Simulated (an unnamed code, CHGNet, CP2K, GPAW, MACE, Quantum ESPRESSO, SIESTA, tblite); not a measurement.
## Random packing of Na45P55 (at. %) (65 atoms): one structure in several programs

Aim: run random packing of Na45P55 (at. %) (65 atoms) in several programs and set results side by side. A plane-wave run serves as the reference.

Program: the unnamed code. Level of theory: Kohn-Sham DFT, PBE, PAW, plane waves. Results are calculated unless marked as measured.

### 1. Starting point

The cell holds 65 atoms: 29 Na and 36 P. Its edges and angles: a = 11.120 Å, b = 11.120 Å, c = 11.120 Å, α = 90.0°, β = 90.0°, γ = 90.0°. 65 atoms (29 Na, 36 P) packed at random in a cube at 2.15 g/cm³ and pushed apart as soft spheres; a start for melting by ab initio MD, not an equilibrated structure. Then every atom was moved at random, 0.05 Å r.m.s. a Cartesian component.

### 2. Reference: unnamed code, plane waves

The PAW files are the set soft_2.

The input, input.yaml:

```yaml
crystal:
  lattice:
    - [11.1195, 0.0, 0.0]
    - [0.0, 11.1195, 0.0]
    - [0.0, 0.0, 11.1195]
  atoms:
    - { symbol: Na, position: [0.96906, 0.77913, 0.04266] }
    - { symbol: Na, position: [0.43205, 0.02577, 0.61207] }
    - { symbol: Na, position: [0.94372, 0.06404, 0.0319] }
    - { symbol: Na, position: [0.21, 0.99836, 0.19498] }
    [... 55 atom lines left out ...]
    - { symbol: P, position: [0.06386, 0.68597, 0.70938] }
    - { symbol: P, position: [0.9765, 0.51637, 0.72885] }
    - { symbol: P, position: [0.89963, 0.56093, 0.07844] }
    - { symbol: P, position: [0.48798, 0.51561, 0.13212] }
    - { symbol: P, position: [0.15473, 0.57954, 0.54617] }
    - { symbol: P, position: [0.20507, 0.40721, 0.23649] }
kpoints:
  mp_grid: { grid: [1, 1, 1] }
hamiltonian:
  xc: pbe
scf:
  occupations: { method: fermi_dirac, width: 0.05 }
output:
  forces: true
  eigenvalues: true
  populations: true
  stress: true
```

The run is started by

```
> dft run input.yaml --threads 4 --pin off --max-ram 8192MiB --backend cpu --events-out ev --progress --plain --runs-dir out
```

Numbers of over 12 decimals in the logs are rounded to 6 here.

The log of the run:

```text
[...]
Pseudopotentials: kind: paw
Pseudopotential: Na, paw, valence charge 9, recommended cutoff 420 eV (normal), Na.paw
Pseudopotential: P, paw, valence charge 5, recommended cutoff 420 eV (normal), P.paw
[... 5 lines on functional and potentials left out ...]
Crystal: 65 atoms, lattice volume = 1374.851 Å³
Basis set: ecut = 420 eV, 26961 PW (Γ), exchange–correlation on 150×150×150 points (8 copies of the dense FFT grid, shifted against one another)
Bands: 286, of which v1, the nominal top of the filled ones, is band 221 counted from 1 (220 counted from 0)
Symmetry: 1 space group operations
Space group: P1 (ITA 1), of the structure as read, at distance tolerance 1.1e-4 Å
k-points: 1
[... 5 lines on functional and potentials left out ...]
Initial density: superposition of atomic densities (neutral atoms: chi_scale 0, normalization atom), corrected by the library's trained network
Initial wavefunctions: pseudopotential atomic-orbital guess
[...]
SCF iter   1: F=—  HF=-70283.297180 eV  |F-HF|=—  |Δ(HF+E_count)|=         —  Δρ=6.53e-3  dr2=3.55e0  ethr=1.77e-3  ⟨swp⟩=7.0  Hψ=1204  notcnv=0  defer=33
preconditioner: auto → Kerker (q_TF=auto, 2.257 Å⁻¹)  [metal: Δε(μ)=0.037 eV  Ē_g=7.434 eV  σ=0.050 eV  W_gap=0.18  n_scr=250 (ndim 8)  ℏωp=14.5 eV  f_vac=0.006  D(μ)=45.69/eV (n_scr^D=340)]
[...]
SCF iter  10: F=—  HF=-70282.908492 eV  |F-HF|=—  |Δ(HF+E_count)|=   6.73e-8  Δρ=2.86e-6  dr2=3.33e-7  ethr=3.04e-10  ⟨swp⟩=2.0  Hψ=467  notcnv=0  defer=37
SCF iter  11: F=-70282.908492 eV  HF=-70282.908492 eV  |F-HF|=3.78e-8  |Δ(HF+E_count)|=   5.52e-8  Δρ=9.84e-7  dr2=8.09e-8  ethr=2.27e-11  ⟨swp⟩=17.0  Hψ=1534  notcnv=0
SCF 1 converged in 11 iterations: F = -70282.908492 eV  dr2 = 8.09e-8
[...]
SCF converged after 11 iterations
Free energy (F): -70282.908492 eV
Harris-Foulkes:  -70282.908492 eV  (|F-HF|=3.78e-8)
Internal energy: -70282.498046 eV  (E = F + TS)
E sigma→0 (E₀):  -70282.703269 eV
Entropy (-TS):   -0.410446 eV (-6.315 meV/atom)
Fermi energy:    5.204959 eV
--- Per-component energies (eV) ---
[...]
Σ components = -70282.908492   (vs F -70282.908492, Δ=0.00e0)
--- Forces (eV/Å), atoms counted from 1 ---
  atom   1  Na     0.51260108    -0.20091734     0.68432421
  atom   2  Na    -0.02759591    -1.70710087     0.50974230
  atom   3  Na     1.04217436     0.62093362    -0.68057020
  atom   4  Na    -0.21553691    -0.01318337    -0.14079473
[...]
atom  65  P     -1.00810854     0.39737968    -0.23293749
  max |Σ_I F_I| component: 6.38e-5 eV/Å
--- Stress (GPa, compression-positive) ---
        2.742308       0.540377      -0.326182
        0.540377       3.714498      -0.582498
       -0.326182      -0.582498       2.676347
  P = ⅓ Tr σ = 3.0444 GPa (30.444 kbar)
--- Band table (eV) ---
  k-point 0: bands = ["-48.1916", "-48.1662", "-48.0887", "-48.0791", [... 270 levels ...], "9.2675", "9.3627", "9.4625", "9.5590", "9.5935", "9.7099", "9.8229", "9.8858", "9.9123", "9.9302", "10.0576", "10.1037"]
--- Löwdin populations: 65 sites ---
  site symbol       q [e]
     0     Na      8.5002
     1     Na      8.4130
     2     Na      8.5803
[...]
64      P      5.1156
  spilling = 0.007534 (of n_electrons = 441.000000)
```

The job ended after 18 s (4 threads of Arm Neoverse V1, shared host; peak memory 1.4 GiB; 66 s of CPU time).

Numbers from this run:

- free energy: -70282.9085 eV
- free energy per atom: -1081.2755 eV/atom
- SCF cycles: 11
- pressure: 3.044 GPa
- r.m.s. force component: 0.7795 eV/Å
- longest force: 2.919 eV/Å
- Fermi energy: 5.205 eV
- levels partly filled by over 2 per cent: 9
- spilling of the projection: 0.007534

Length of the force by element:

| element | coordination | atoms | mean length of the force (eV/Å) | spread | least | most |
| --- | --- | --- | --- | --- | --- | --- |
| Na | all | 29 | 0.920 | 0.372 | 0.257 | 1.78 |
| P | all | 36 | 1.44 | 0.648 | 0.502 | 2.92 |

Löwdin charges by element (they lack the spilled electrons, 0.051 e an atom on average):

```
element  coordination  atoms  mean charge (e)  spread  least    most
     Na           all     29            0.505   0.106  0.233   0.619
      P           all     36           -0.314   0.207  -0.87  0.0294
```

The levels nearest the highest filled one (over half full), pooled over k-points and spins:

```csv
level less the highest filled one (eV),occupation
-0.331,2.00
-0.277,1.99
-0.178,1.95
-0.0792,1.69
-0.0729,1.66
0,1.06
0.0072,0.985
0.0147,0.91
0.0518,0.569
0.143,0.121
0.172,0.069
0.351,0.002
```

The run ends at a pressure of 3.04 GPa, with forces up to 2.9 eV/Å.

### 3. What was run beside it

The programs:
- CHGNet: machine-learned potential, published weights.
- CP2K 2026.2: Gaussian basis with GTH pseudopotentials and a plane-wave density; labels give functional, basis (MOLOPT sets; SR short-range, UZH the newer set with its own potentials), grid cutoff/relative cutoff and solver (OT: orbital transformation; TRS4, TC2, SIGN: linear-scaling purification with its sparsity filter), or its built-in tight binding.
- GPAW 26.7.0: PAW with atomic orbitals (LCAO), plane waves or a real-space grid of spacing h.
- MACE: machine-learned potential, published weights.
- Quantum ESPRESSO 7.5: plane waves; labels (QE) give functional, pseudopotential set and cutoffs of waves/density.
- SIESTA 5.4.2: numerical atomic orbitals, whose automatically made sets are far from complete, with PseudoDojo norm-conserving potentials that we converted to its format (checked against plane waves on the same files for H, C, O, Si, Ge and Ca alone); labels give functional, basis size, energy shift and mesh cutoff.
- tblite 0.8.0: extended tight binding, driven from Python.

All use the same cell and atoms; the electronic-structure runs use the same k-mesh, and an electronic temperature of 580 K (0.05 eV) where levels are smeared.

Differences are against the plane-wave reference, forces as r.m.s. over components; share is that over the reference's r.m.s. force, slope the least-squares factor from reference forces to these. Total energies of different programs have different zeros and aren't compared.

```csv
run,"Δ force, r.m.s. (meV/Å)",share (%),slope,Δ pressure (GPa),cores,CPU time,memory (GiB)
reference,-,-,-,-,4,66 s,1.4
CHGNet 0.3.0 potential,358,45.9,1.134,0.0374,-,-,-
"CP2K PBE, DZVP-MOLOPT-SR, 1200/20 Ry, diagonalisation (coarse)",426,54.6,0.999,2.42,-,-,-
"CP2K PBE, DZVP-MOLOPT-SR, 1200/50 Ry, diagonalisation",109,13.9,1.015,0.338,-,-,-
"CP2K PBE, DZVP-MOLOPT-SR, 420/50 Ry, diagonalisation (coarse)",424,54.4,0.966,0.591,-,-,-
"CP2K PBE, DZVP-MOLOPT-SR, 600/50 Ry, diagonalisation (coarse)",337,43.3,1.049,0.527,-,-,-
"GPAW PBE, grid h 0.18 Å",13.2,1.70,1.002,-,-,-,-
MACE MP-0b2 small potential,274,35.2,0.938,-1.07,-,-,-
MACE MPA-0 medium potential,188,24.1,0.982,-0.129,-,-,-
"QE PBE, sssp-1.3.0-efficiency, 25/200 Ry (coarse)",7.55,0.969,1.000,-18.2,-,-,-
"QE PBE, sssp-1.3.0-efficiency, 45/360 Ry",8.88,1.14,1.007,0.108,-,-,-
"SIESTA PBE, DZP, shift 0.01 Ry, mesh 500 Ry",92.2,11.8,1.011,0.328,-,-,-
"SIESTA PBE, TZP, shift 0.01 Ry, mesh 500 Ry",90.9,11.7,1.006,0.112,-,-,-
"SIESTA revPBE, PBE potentials, DZP, shift 0.01 Ry, mesh 500 Ry",89.6,11.5,1.040,1.40,-,-,-
tblite GFN1-xTB,366,47.0,1.050,-3.71,-,-,-
```

Rows marked coarse were listed beforehand as settings not expected to be converged; some can still land near the reference.

CPU time is summed over cores on a shared host, where runs went side by side, so it is rough.

Runs without a result: CP2K GFN1-xTB, diagonalisation (not converged, the SCF not settling); GPAW PBE, LCAO dzp, h 0.2 Å (cut off at its time limit); GPAW PBE, LCAO szp(dzp), h 0.2 Å (cut off at its time limit); GPAW PBE, LCAO dzp, h 0.15 Å (cut off at its time limit); GPAW PBE, LCAO dzp, h 0.2 Å, other mixer settings (cut off at its time limit).

Mean charges by element (e), by run and scheme:

| run | scheme | Na | P |
| --- | --- | --- | --- |
| reference | Löwdin | +0.50 | -0.31 |
| CP2K PBE, DZVP-MOLOPT-SR, 1200/50 Ry, diagonalisation | Mulliken | +0.23 | -0.18 |
| CP2K PBE, DZVP-MOLOPT-SR, 1200/50 Ry, diagonalisation | Hirshfeld | +0.12 | -0.10 |
| SIESTA PBE, DZP, shift 0.01 Ry, mesh 500 Ry | Hirshfeld | +0.09 | -0.07 |
| SIESTA PBE, TZP, shift 0.01 Ry, mesh 500 Ry | Hirshfeld | +0.09 | -0.07 |
| SIESTA revPBE, PBE potentials, DZP, shift 0.01 Ry, mesh 500 Ry | Hirshfeld | +0.09 | -0.07 |
| tblite GFN1-xTB | Mulliken | +0.28 | -0.22 |

The reference's Löwdin charges lack the electrons that the projection spills, 0.051 e an atom on average.

Within one program, basis, potentials and functional, energies share a zero. Each run against its twin at the usual cutoff or grid and solver:

```csv
run,twin,Δ energy (meV/atom),"Δ force, r.m.s. (meV/Å)"
"CP2K PBE, DZVP-MOLOPT-SR, 1200/20 Ry, diagonalisation","DZVP-MOLOPT-SR, 1200/50 Ry, diagonalisation",-54.8,418
"CP2K PBE, DZVP-MOLOPT-SR, 420/50 Ry, diagonalisation","DZVP-MOLOPT-SR, 1200/50 Ry, diagonalisation",-32.9,443
"CP2K PBE, DZVP-MOLOPT-SR, 600/50 Ry, diagonalisation","DZVP-MOLOPT-SR, 1200/50 Ry, diagonalisation",-8.13,343
"QE PBE, sssp-1.3.0-efficiency, 25/200 Ry","sssp-1.3.0-efficiency, 45/360 Ry",380,8.57
```

### 4. Summary of results

| Item | Value |
| --- | --- |
| reference r.m.s. force component | 0.779 eV/Å |
| nearest in forces | QE PBE, sssp-1.3.0-efficiency, 25/200 Ry (coarse), 0.97 % |
| farthest in forces | CP2K PBE, DZVP-MOLOPT-SR, 1200/20 Ry, diagonalisation (coarse), 55 % |

PBE on plane waves or a grid with other potentials, cutoffs or grids, coarse settings apart, differs from the reference by 1.1 % (QE PBE, sssp-1.3.0-efficiency, 45/360 Ry) to 1.7 % (GPAW PBE, grid h 0.18 Å) of the r.m.s. force; this holds the reference's own error, so differences of a few per cent don't tell which side is nearer the exact PBE result (QE's 45 Ry are 612 eV, against the reference's 420 eV). The PBE runs in local orbitals, coarse settings apart, differ by 12 % (SIESTA PBE, TZP, shift 0.01 Ry, mesh 500 Ry) to 14 % (CP2K PBE, DZVP-MOLOPT-SR, 1200/50 Ry, diagonalisation); basis, grid and potentials can all enter. Tight binding differs by 47 % (tblite GFN1-xTB); it is another model, with fitted parameters of its own, and the xTB methods hold dispersion. Machine-learned potentials differ by 24 % (MACE MPA-0 medium potential) to 46 % (CHGNet 0.3.0 potential); they were trained on other programs' data. Rows with another functional or a dispersion term differ by 11 % (SIESTA revPBE, PBE potentials, DZP, shift 0.01 Ry, mesh 500 Ry), which mixes the change of model with differences of basis and potentials, some of them made for another functional. Runs with settings chosen to be coarse differ by 0.97 % (QE PBE, sssp-1.3.0-efficiency, 25/200 Ry) to 55 % (CP2K PBE, DZVP-MOLOPT-SR, 1200/20 Ry, diagonalisation), their programs' other errors included. The tblite GFN1-xTB pressure misses by -3.7 GPa. In pressure, QE PBE, sssp-1.3.0-efficiency, 25/200 Ry misses by -18.2 GPa, at the same functional; a cutoff this low leaves a large Pulay stress. Charges hang on model, scheme and program or settings: among these rows the mean for Na runs from +0.09 to +0.50 e. In the reference: 9 levels are partly filled, by over 2 % (at Γ alone): at this level the cell shows no clear gap. Levels of broken or missing bonds inside a gap of the host would look the same. In the reference: mean Löwdin charges: Na +0.50, P -0.31 e (they miss 0.75 % of the electrons, so they add up to more than the cell's charge). Periodic xTB results under one method name differ between programs and library versions. The potentials hold different valence shells: 441 electrons in the reference, 383 in GPAW; this bears on differences. The electron count is odd in these runs, and they have no spin polarisation, so the unpaired electron is spread evenly over both spins. Machine-learned potentials mimic data converged in k, so the reference's own k-point error enters their differences. The reference's pressure of 3.0 GPa belongs to a cell and atoms that aren't relaxed at this level. The electron count is odd and the run has no spin polarisation, so levels at the top are partly filled by construction. The electronic-structure runs sample only Γ, in a cell whose shortest periodic width is 11 Å, which is coarse for a cell with partly filled levels.

[Also dropped from logs without a mark: logging warnings of Python, and SIESTA's first energy breakdown and zero terms.]

[Logs are printed without paths, hosts, clocks, repeated set-up lines and the standing remarks that a program may print on its own settings, such as how far it seeks lower states.]

[Hosts, paths, dates, database ids (printed as entryN), source tags and the programs' standing remarks are cut or masked in the printed files.]
